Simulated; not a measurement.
**SnPt (model cell, started as CsCl type): a soft mode frozen in**

Aim: this structure of SnPt (model cell, started as CsCl type) is to be tested for unstable modes, and one is followed downhill.

Method: DFT PBE, scalar-relativistic, plane waves, PAW.

The structure was built from a prototype and need not be the compound's stable phase.

## 1. The structure

It takes space group Pm-3m (No. 221, cubic). Conventional cell: a = 3.381 Å, b = 3.381 Å, c = 3.381 Å, α = 90.00°, β = 90.00°, γ = 90.00°. Nearest to Pt lie 8 Sn at 2.93 Å. Nearest to Sn lie 8 Pt at 2.93 Å. Farther neighbours are not listed.

## 2. Response at finite wavevector

The cell comes from relaxations at this level that are not shown. Stability and thermal properties need the whole zone. Linear response on a 4×4×4 q mesh gives force constants as far as a supercell of that size would.

input.yaml

```yaml
crystal:
  lattice:
    - [3.3808514485, 0.0, 0.0]
    - [0.0, 3.3808514485, 0.0]
    - [0.0, 0.0, 3.3808514485]
  atoms:
    - { symbol: Pt, position: [0.0, 0.0, 0.0] }
    - { symbol: Sn, position: [0.5, 0.5, 0.5] }
kpoints:
  mp_grid: { grid: [12, 12, 12] }
hamiltonian:
  xc: pbe
scf:
  occupations: { method: methfessel_paxton, width: 0.15 }
output:
  eigenvalues: true
phonons:
  method: dfpt
  qmesh: [4, 4, 4]
  temperatures: { t_max: 1000, t_step: 50 }
  qpath:
    path:
      - [[0.0, 0.0, 0.0], [0.0, 0.5, 0.0], [0.5, 0.5, 0.0], [0.0, 0.0, 0.0], [0.5, 0.5, 0.5], [0.0, 0.5, 0.0]]
      - [[0.5, 0.5, 0.5], [0.5, 0.5, 0.0]]
    npoints: 10
```

On the command line:

```bash
$ dft run input.yaml --threads 4 --pin off --max-ram 7168MiB --backend cpu --events-out ev --progress --plain --runs-dir out
```

Numbers of over 12 decimals in the logs are rounded to 6 here.

The program printed:

```text
Engine: dft, x86_64-unknown-linux-gnu
Pseudopotentials: kind: paw
Pseudopotential: Pt, paw, valence charge 18, recommended cutoff 420 eV (normal), Pt.paw
Pseudopotential: Sn, paw, valence charge 14, recommended cutoff 420 eV (normal), Sn.paw
Functional definition: PBE
  parameter kappa = 0.804
  parameter beta = 0.066725
  exchange = pbe_x(kappa = kappa, mu = beta*pi^2/3)
  correlation = pbe_c(beta = beta)
Crystal: 2 atoms, lattice volume = 38.644 Å³
Basis set: ecut = 420 eV, 739 PW (Γ), exchange–correlation on 48×48×48 points (8 copies of the dense FFT grid, shifted against one another)
Bands: 20, of which v1, the nominal top of the filled ones, is band 16 counted from 1 (15 counted from 0)
Symmetry: 48 space group operations
k-points: 84 of 1728
Non-local potential: Pt, projectors of the file, l = 0: 3, l = 1: 2, l = 2: 2, l = 3: 1
Non-local potential: Sn, projectors of the file, l = 0: 2, l = 1: 2, l = 2: 2, l = 3: 2
PAW form: soft (Blöchl's): semilocal exchange-correlation on the pseudo side does not see the compensation charge
PAW one-centre angular grid: Pt, 590 points (default); XC on 64 Gauss nodes
PAW one-centre angular grid: Sn, 590 points (default); XC on 64 Gauss nodes
Initial density: superposition of atomic densities (neutral atoms: chi_scale 0, normalization atom), corrected by the library's trained network
Initial wavefunctions: pseudopotential atomic-orbital guess
Functional: x = pbe(κ = 0.804, μ = 0.219515), c = pbe(β = 0.066725)
SCF iter   1: F=—  HF=-18547.646165 eV  |F-HF|=—  |Δ(HF+E_count)|=         —  Δρ=2.39e-3  dr2=1.93e-3  ethr=1.77e-3  ⟨swp⟩=5.2  Hψ=7314  notcnv=0
preconditioner: auto → Kerker (q_TF=auto, 2.644 Å⁻¹)  [metal: Δε(μ)=0.035 eV  Ē_g=15.954 eV  σ=0.150 eV  W_gap=0.19  n_scr=18 (ndim 8)  ℏωp=29.3 eV  f_vac=0.000  D(μ)=1.21/eV (n_scr^D=6)]
SCF iter   2: F=—  HF=-18547.645501 eV  |F-HF|=—  |Δ(HF+E_count)|=   6.63e-4  S|Δr|=    0.00e0  Δρ=1.41e-3  dr2=5.19e-4  ethr=6.03e-6  ⟨swp⟩=2.4  Hψ=3059  notcnv=0
SCF iter   3: F=—  HF=-18547.645527 eV  |F-HF|=—  |Δ(HF+E_count)|=   2.53e-5  S|Δr|=    0.00e0  Δρ=3.60e-4  dr2=6.22e-5  ethr=1.62e-6  ⟨swp⟩=2.5  Hψ=2377  notcnv=0
SCF iter   4: F=—  HF=-18547.645510 eV  |F-HF|=—  |Δ(HF+E_count)|=   1.65e-5  S|Δr|=    0.00e0  Δρ=9.77e-5  dr2=3.82e-6  ethr=1.94e-7  ⟨swp⟩=2.0  Hψ=1973  notcnv=0
SCF iter   5: F=—  HF=-18547.645508 eV  |F-HF|=—  |Δ(HF+E_count)|=   2.35e-6  S|Δr|=    0.00e0  Δρ=2.16e-5  dr2=1.30e-7  ethr=1.19e-8  ⟨swp⟩=2.2  Hψ=2595  notcnv=0
SCF iter   6: F=—  HF=-18547.645511 eV  |F-HF|=—  |Δ(HF+E_count)|=   3.05e-6  S|Δr|=    0.00e0  Δρ=5.24e-6  dr2=7.92e-9  ethr=4.07e-10  ⟨swp⟩=2.3  Hψ=2656  notcnv=0
SCF iter   7: F=—  HF=-18547.645511 eV  |F-HF|=—  |Δ(HF+E_count)|=   3.60e-9  S|Δr|=    0.00e0  Δρ=1.03e-6  dr2=4.98e-10  ethr=2.48e-11  ⟨swp⟩=2.0  Hψ=2633  notcnv=0
SCF iter   8: F=-18547.645511 eV  HF=-18547.645511 eV  |F-HF|=3.64e-12  |Δ(HF+E_count)|=  5.09e-11  S|Δr|=    0.00e0  Δρ=1.86e-7  dr2=7.57e-12  ethr=1.00e-12  ⟨swp⟩=4.8  Hψ=8762  notcnv=0
SCF 1 converged in 8 iterations: F = -18547.645511 eV  dr2 = 7.57e-12
  greatest PAW one-centre occupation: 1.000 electrons in one spin orbital (limit 2), on the Pt atom at site 0 (counted from 0), in its partial waves of l = 0
Initial density: read from a saved state, or passed on in memory by an earlier SCF of this step, an earlier step, the calling program or the single point that the run made first
iter 1 solved again at ethr=1.38e-8 eV; its pass at ethr=3.10e-3 eV (dr2=4.42e-6 eV) is discarded
SCF iter   1: F=—  HF=-18547.645508 eV  |F-HF|=—  |Δ(HF+E_count)|=         —  Δρ=6.37e-7  dr2=1.09e-10  ethr=1.38e-8  ⟨swp⟩=4.3  Hψ=12947  notcnv=0
eigensolver tolerance schedule: the retry pair's looser diagonalisation over-reported the residual by 40625.32 of it (diagonalisation noise at 0.22 of the residual, at the tolerance the schedule requests for it); recorded, not acted on — ethr = c·dr2/N_el stays at c = 1.0e-1
preconditioner: auto → Kerker (q_TF=auto, 2.644 Å⁻¹)  [metal: Δε(μ)=0.027 eV  Ē_g=15.937 eV  σ=0.150 eV  W_gap=0.15  n_scr=18 (ndim 8)  ℏωp=29.3 eV  f_vac=0.000  D(μ)=1.22/eV (n_scr^D=6)]
SCF iter   2: F=—  HF=-18547.645511 eV  |F-HF|=—  |Δ(HF+E_count)|=   2.57e-6  S|Δr|=    0.00e0  Δρ=4.20e-7  dr2=8.31e-11  ethr=1.00e-12  ⟨swp⟩=2.9  Hψ=3510  notcnv=0
SCF iter   3: F=—  HF=-18547.645511 eV  |F-HF|=—  |Δ(HF+E_count)|=  1.82e-11  S|Δr|=    0.00e0  Δρ=2.43e-7  dr2=2.62e-11  ethr=1.00e-12  ⟨swp⟩=1.0  Hψ=1680  notcnv=0
SCF iter   4: F=-18547.645511 eV  HF=-18547.645511 eV  |F-HF|=7.28e-12  |Δ(HF+E_count)|=  3.64e-12  S|Δr|=    0.00e0  Δρ=7.89e-8  dr2=2.33e-12  ethr=1.00e-12  ⟨swp⟩=1.5  Hψ=3876  notcnv=0
SCF 2 converged in 4 iterations: F = -18547.645511 eV  dr2 = 2.33e-12
phonons: the bands overlap, so this run is a metal and interpolates without the dipole-dipole term. If the crystal is really an insulator or semiconductor, its LO-TO splitting is missing
NSCF: frozen V_eff on 84 k-points
NSCF: frozen V_eff on 196 k-points
DFPT response loops at q = (0, 0, 0) (fractional): preconditioner auto → Kerker (q_TF=auto, 2.644 Å⁻¹) (partly filled bands, converged f_vac=0.000); β = 1.00, the filter's whole step (`scf.mixing.beta` (0.50) is not read by the response loops under this deck's `scf.mixing.preconditioner`; to damp them name `kerker` or `kerker_dos`, under which they read `scf.mixing.beta`, and type it under 1.00, their step now; both keys bind the ground state too); Broyden in place of MSR1
NSCF: frozen V_eff on 1176 k-points
DFPT response loops at q = (0, 0, 0.25) (fractional): mixed as the last ones told, above
NSCF: frozen V_eff on 686 k-points
DFPT response loops at q = (0, 0, -0.5) (fractional): mixed as the last ones told, above
NSCF: frozen V_eff on 2016 k-points
DFPT response loops at q = (0, 0.25, 0.25) (fractional): mixed as the last ones told, above
NSCF: frozen V_eff on 1176 k-points
DFPT response loops at q = (0, 0.25, -0.5) (fractional): mixed as the last ones told, above
NSCF: frozen V_eff on 686 k-points
DFPT response loops at q = (0, -0.5, -0.5) (fractional): mixed as the last ones told, above
NSCF: frozen V_eff on 1872 k-points
DFPT response loops at q = (0.25, 0.25, 0.25) (fractional): mixed as the last ones told, above
NSCF: frozen V_eff on 2016 k-points
DFPT response loops at q = (0.25, 0.25, -0.5) (fractional): mixed as the last ones told, above
NSCF: frozen V_eff on 1176 k-points
DFPT response loops at q = (0.25, -0.5, -0.5) (fractional): mixed as the last ones told, above
NSCF: frozen V_eff on 392 k-points
DFPT response loops at q = (-0.5, -0.5, -0.5) (fractional): mixed as the last ones told, above
SCF converged after 8 iterations
Stability not checked: this state was not tested for a lower state beside it, because cold or Methfessel-Paxton smearing, or corrected tetrahedra, fill the levels in a way that the test cannot read (fill_not_monotonic; see scf.lower_state_search)
Free energy (F): -18547.645511 eV
Harris-Foulkes:  -18547.645511 eV  (|F-HF|=3.64e-12)
Internal energy: -18547.644956 eV  (E = F + TS)
E sigma→0 (E₀):  -18547.645372 eV
Entropy (-TS):   -0.000555 eV (-0.277 meV/atom)
Fermi energy:    17.167225 eV
--- Per-component energies (eV) ---
  E_band       = -235.147886
  E_kinetic    = 826.792546
  E_local      = -2422.935059  (includes V_loc(G=0)·N_el)
  E_nonlocal   = 169.128330
  E_hartree    = 1119.269213
  E_xc         = -644.456895
  E_vxc        = -399.152324  (∫ρ·V_xc dr)
  E_paw        = -13592.731531  (= ΣΔE_a)
  E_vpaw       = -647.519872  (= ΣTr[D̂ρ^β])
  E_aug_tail   = 0.000195  (compensation charges beyond the density's cutoff)
  E_ewald      = -4002.711756
  E_smearing   = -0.000555  (= −TS)
  E_closure    = 0.000000  (closes the sum)
  Σ components = -18547.645511   (vs F -18547.645511, Δ=0.00e0)
--- Band table (eV; the first three rows and the last of 84) ---
  k-point 0: bands = [... 12 lower, 14.8225, 14.8225, 14.8225, 19.1417, 19.1417, 19.1417, 21.6444, 26.2671]
  k-point 1: bands = [... 12 lower, 14.7025, 14.7025, 14.8221, 18.2816, 19.3807, 19.3807, 22.3240, 26.1375]
  k-point 2: bands = [... 12 lower, 14.4162, 14.4162, 14.8210, 16.9463, 20.0244, 20.0244, 23.1403, 25.7992]
  k-point 83: bands = [... 12 lower, 13.2510, 15.6629, 15.6629, 19.3232, 19.3232, 19.3232, 19.3275, 20.6425]
--- Phonons (Γ-DFPT): 2 representative perturbations + reference (Σ response iterations 6) ---
  ASR residual: 1.647e-4 → 0.000e0 eV/Å²; symmetrization residual: 3.937e-5 eV/Å²
  ASR residual per site (eV/Å²): 6.16e-5 1.65e-4
  Γ frequencies (cm⁻¹): 0.00 0.00 0.00 72.75 72.75 72.75
--- Phonons (arbitrary-q DFPT): 10 irreducible q on the 4×4×4 mesh ---
  q = [0.0000, 0.0000, 0.0000] (star 1, of the zone-centre solve; hermiticity 5.48e-5, symmetrization 3.67e-12): -0.00 0.00 0.00 72.75 72.75 72.75
  q = [0.0000, 0.0000, 0.2500] (star 6, 4 solved perturbations in 1848 linear systems a pass and spin channel, the states on 588 of 1728 k-point pairs; hermiticity 1.24e-5, symmetrization 6.32e-13): 20.33 20.33 39.01 76.68 76.68 116.54
  q = [0.0000, 0.0000, -0.5000] (star 3, 4 solved perturbations in 1078 linear systems a pass and spin channel, the states on 343 of 1728 k-point pairs; hermiticity 7.00e-9, symmetrization 3.07e-10): 39.25 44.71 44.71 71.26 71.26 155.95
  q = [0.0000, 0.2500, 0.2500] (star 12, 4 solved perturbations in 3108 linear systems a pass and spin channel, the states on 1008 of 1728 k-point pairs; hermiticity 1.39e-5, symmetrization 1.53e-13): 11.19 26.31 40.42 69.69 106.64 121.33
  q = [0.0000, 0.2500, -0.5000] (star 12, 6 solved perturbations on 588 of 1728 k-point pairs; hermiticity 6.80e-6, symmetrization 5.51e-9): -32.67 37.45 43.53 63.01 110.25 143.93
  q = [0.0000, -0.5000, -0.5000] (star 3, 4 solved perturbations in 1078 linear systems a pass and spin channel, the states on 343 of 1728 k-point pairs; hermiticity 7.22e-6, symmetrization 2.06e-10): -44.95 -44.95 -12.26 53.40 131.64 131.64
  q = [0.2500, 0.2500, 0.2500] (star 8, 2 solved perturbations on 936 of 1728 k-point pairs; hermiticity 4.36e-6, symmetrization 1.52e-12): 12.88 31.11 31.11 109.77 109.77 118.83
  q = [0.2500, 0.2500, -0.5000] (star 12, 4 solved perturbations in 3108 linear systems a pass and spin channel, the states on 1008 of 1728 k-point pairs; hermiticity 8.54e-7, symmetrization 1.89e-9): -38.29 16.51 53.24 102.57 108.20 135.23
  q = [0.2500, -0.5000, -0.5000] (star 6, 4 solved perturbations in 1848 linear systems a pass and spin channel, the states on 588 of 1728 k-point pairs; hermiticity 3.06e-6, symmetrization 1.42e-9): 23.47 23.47 45.14 96.20 131.51 131.51
  q = [-0.5000, -0.5000, -0.5000] (star 1, 2 solved perturbations on 196 of 1728 k-point pairs; hermiticity 4.93e-11, symmetrization 2.46e-11): 59.26 59.26 59.26 121.46 121.46 121.46
  sum rule: each row above includes the acoustic sum rule's correction from the zone centre's row sums; it moved no ω² by more than (0.61 cm⁻¹)²
  mesh force constants: q→R imaginary residual 3.01e-18; ASR residual 1.647e-4 → 0.000e0 eV/Å²; symmetrization residual 2.665e-15 eV/Å²
  interpolated dispersion: 62 rows × 6 modes
  density of states and harmonic sums: on the 20×20×20 q-mesh, interpolated from the force constants of a 4×4×4 supercell (no non-analytic term)
  largest difference from the sums on the solved wave vectors: F 5.33e-2 eV, S 6.94e-5 and C_V 1.61e-5 eV/K
  zero-point energy: 0.024332 eV/cell   skipped modes (ω ≤ 0): 205, of them read as no rigid motion or as one in doubt: 202 (7.494e-1 modes/cell left out, lowest -44.95 cm⁻¹)   left out of the sums: 1.25e-1 of the cell's modes: C_V's classical limit lies that fraction below 3 k_B per atom; for a crystal, a wire or a layer, F and S can be off by more, and a phonons.interpolated_qmesh denser along its periods is the remedy for the sampling
```

Elapsed: 7.3 min, on 4 threads of Intel Xeon Platinum 8259CL at 2.50GHz (Skylake/Cascade Lake), shared host; peak memory 2.1 GiB.

Reading the cycles: dr2 is the Hartree energy of the density residual (eV), the measure of convergence; HF is the Harris–Foulkes estimate of the energy, which meets the free energy F at convergence.

This step gave:

* volume per atom: 19.32 Å³
* gap on the k-mesh: 0 eV
* sum-rule residual before enforcement: 1.65e-4 eV/Å²
* lowest frequency on the path: -44.95 cm⁻¹
* point group: m-3m
* highest frequency on the path or at a solved wavevector: 156 cm⁻¹
* highest optical mode at the zone centre (no LO-TO term): 72.75 cm⁻¹
* lowest optical zone-centre mode: 72.75 cm⁻¹
* lowest mode on the q mesh (acoustic modes at Γ apart): -44.95 cm⁻¹

Frequencies (cm⁻¹) solved at each irreducible wavevector; negative means imaginary. Frequencies by wavevector, by row:

| q in reciprocal lattice units | star | mode 1 | mode 2 | mode 3 | mode 4 | mode 5 | mode 6 |
| --- | --- | --- | --- | --- | --- | --- | --- |
| 0 0 0 | 1 | 0 | 0 | 0 | 72.8 | 72.8 | 72.8 |
| 0 0 0.25 | 6 | 20.3 | 20.3 | 39 | 76.7 | 76.7 | 116.5 |
| 0 0 -0.5 | 3 | 39.2 | 44.7 | 44.7 | 71.3 | 71.3 | 155.9 |
| 0 0.25 0.25 | 12 | 11.2 | 26.3 | 40.4 | 69.7 | 106.6 | 121.3 |
| 0 0.25 -0.5 | 12 | -32.7 | 37.5 | 43.5 | 63 | 110.2 | 143.9 |
| 0 -0.5 -0.5 | 3 | -45 | -45 | -12.3 | 53.4 | 131.6 | 131.6 |
| 0.25 0.25 0.25 | 8 | 12.9 | 31.1 | 31.1 | 109.8 | 109.8 | 118.8 |
| 0.25 0.25 -0.5 | 12 | -38.3 | 16.5 | 53.2 | 102.6 | 108.2 | 135.2 |
| 0.25 -0.5 -0.5 | 6 | 23.5 | 23.5 | 45.1 | 96.2 | 131.5 | 131.5 |
| -0.5 -0.5 -0.5 | 1 | 59.3 | 59.3 | 59.3 | 121.5 | 121.5 | 121.5 |

Interpolated from a 4×4×4 q mesh. Phonon branches along the path, in cm⁻¹:

| point | branch 1 | branch 2 | branch 3 | branch 4 | branch 5 | branch 6 |
| --- | --- | --- | --- | --- | --- | --- |
| Γ | 0 | 0 | 0 | 73 | 73 | 73 |
| halfway | 20 | 20 | 39 | 77 | 77 | 116 |
| X | 39 | 45 | 45 | 71 | 71 | 156 |
| halfway | -33 | 38 | 44 | 63 | 110 | 144 |
| M | -45 | -45 | -12 | 53 | 132 | 132 |
| halfway | 11 | 26 | 40 | 70 | 107 | 121 |
| Γ | 0 | 0 | 0 | 73 | 73 | 73 |
| halfway | 13 | 31 | 31 | 110 | 110 | 119 |
| R | 59 | 59 | 59 | 122 | 122 | 122 |
| halfway | -38 | 16 | 53 | 103 | 108 | 135 |
| X | 39 | 45 | 45 | 71 | 71 | 156 |
| jump to R | 59 | 59 | 59 | 122 | 122 | 122 |
| halfway | 24 | 24 | 45 | 96 | 132 | 132 |
| M | -45 | -45 | -12 | 53 | 132 | 132 |

The phonon branches as a text plot (rows in cm⁻¹):

```
    152 |      ****                                    ***
    143 |     *    **                                **
    135 |            ******                        **        ****
    127 |    *       ** *****               *   ***        **
    118 |   *       *      ***          ************      *
    110 |                    **        **          **      *
    102 |          *                 ***            **      *
     93 |  *      *           **     **              **      *
     85 |                      **   *                 **
     76 |******  *            *******                  **     *
     68 |      *****       ***                           *     *
     60 |           **   **                  ******       *     *
     51 |         **  ***                   **  *  *****   **
     43 |   ********         ***           *     *     *** * *
     35 |  *  *  *  *      **   *   *** *** *     *   * *   *
     26 | *  *       *    ****     *   *          *  *       **
     18 |*  *         *  **   *  *   **            **          *
      9 | **         *  *    * *** **   *
      1 |*                       **
     -7 |         *        **              *                    *
    -16 |              *                 **            *
    -24 |          *     **                        *
    -32 |             *  *                            *       *
    -41 |           *****                           **         **
         Γ      X      M          Γ            R        X|R     M
```

Symmetry leaves 10 wavevectors to solve. The lowest mode among them, the acoustic zeros apart, lies at q = (0, -0.5, -0.5) and is imaginary, 45.0i cm⁻¹, so the energy falls along it.

## 3. The mode frozen in, largest atomic shift 0 Å

The mode followed lies at q = (0, -0.5, -0.5) with frequency 45.0i cm⁻¹ and is 2-fold degenerate, the softest among the wavevectors solved. At small amplitude the distorted cell has space group no. 51 by a symmetry search on the positions. The undistorted cell that holds it gives the zero of energy on the same k mesh.

System of this step: SnPt (model cell, started as CsCl type). It takes space group Pm-3m (No. 221, cubic). The conventional cell has a = 3.381 Å, b = 3.381 Å, c = 3.381 Å, α = 90.00°, β = 90.00°, γ = 90.00°. Pt has 8 Sn at 2.93 Å nearest. Sn has 8 Pt at 2.93 Å nearest. Farther neighbours are not listed.

input.yaml

```yaml
crystal:
  lattice:
    - [-3.3808514485, 0.0, 0.0]
    - [0.0, -3.3808514485, -3.3808514485]
    - [0.0, -3.3808514485, 3.3808514485]
  atoms:
    - { symbol: Pt, position: [0.0, 0.5, 0.5] }
    - { symbol: Pt, position: [0.0, 1.0, 1.0] }
    - { symbol: Sn, position: [0.5, 0.0, 0.5] }
    - { symbol: Sn, position: [0.5, 0.5, 0.0] }
kpoints:
  mp_grid: { grid: [12, 8, 8] }
hamiltonian:
  xc: pbe
scf:
  occupations: { method: methfessel_paxton, width: 0.15 }
output:
  forces: true
  stress: true
  eigenvalues: true
```

The program printed:

```text
[...]
Crystal: 4 atoms, lattice volume = 77.287 Å³
Basis set: ecut = 420 eV, 1507 PW (Γ), exchange–correlation on 48×64×64 points (8 copies of the dense FFT grid, shifted against one another)
Bands: 39, of which v1, the nominal top of the filled ones, is band 32 counted from 1 (31 counted from 0)
Symmetry: 32 space group operations
[...]
k-points: 105 of 768
[...]
k-point 0: bands = [... 28 lower, 14.8149, 14.8167, 15.6046, 17.2610, 17.3600, 19.1411, 19.1416, 19.1416, ... 3 higher]
  k-point 1: bands = [... 28 lower, 14.7063, 14.7893, 15.7166, 17.2809, 17.9891, 18.5560, 18.9438, 19.4077, ... 3 higher]
  k-point 2: bands = [... 28 lower, 14.4671, 14.7178, 16.0334, 17.2377, 17.8055, 18.4370, 19.5938, 20.1074, ... 3 higher]
  k-point 104: bands = [... 28 lower, 14.2131, 14.2131, 15.6040, 15.6040, 17.2595, 17.2595, 17.3601, 17.3601, ... 3 higher]
[key lines of the parts left out:]
SCF converged after 6 iterations
Free energy (F): -37095.294806 eV
Fermi energy:    17.179017 eV
P = ⅓ Tr σ = -0.0604 GPa (-0.604 kbar)
```

Run time: 4 s. Hardware: 4 threads; peak memory 0.59 GiB; 13 s of CPU time.

This step gave:

* pressure: -0.06039 GPa
* energy from the undistorted cell: 0 meV/atom

The run ends at a pressure of -0.06 GPa.

[end of part 1 of 2]

[Logs are printed without paths, hosts, clocks, repeated set-up lines and the standing remarks that a program may print on its own settings, such as how far it seeks lower states.]

[Hosts, paths, dates, database ids (printed as entryN), source tags and the programs' standing remarks are cut or masked in the printed files.]
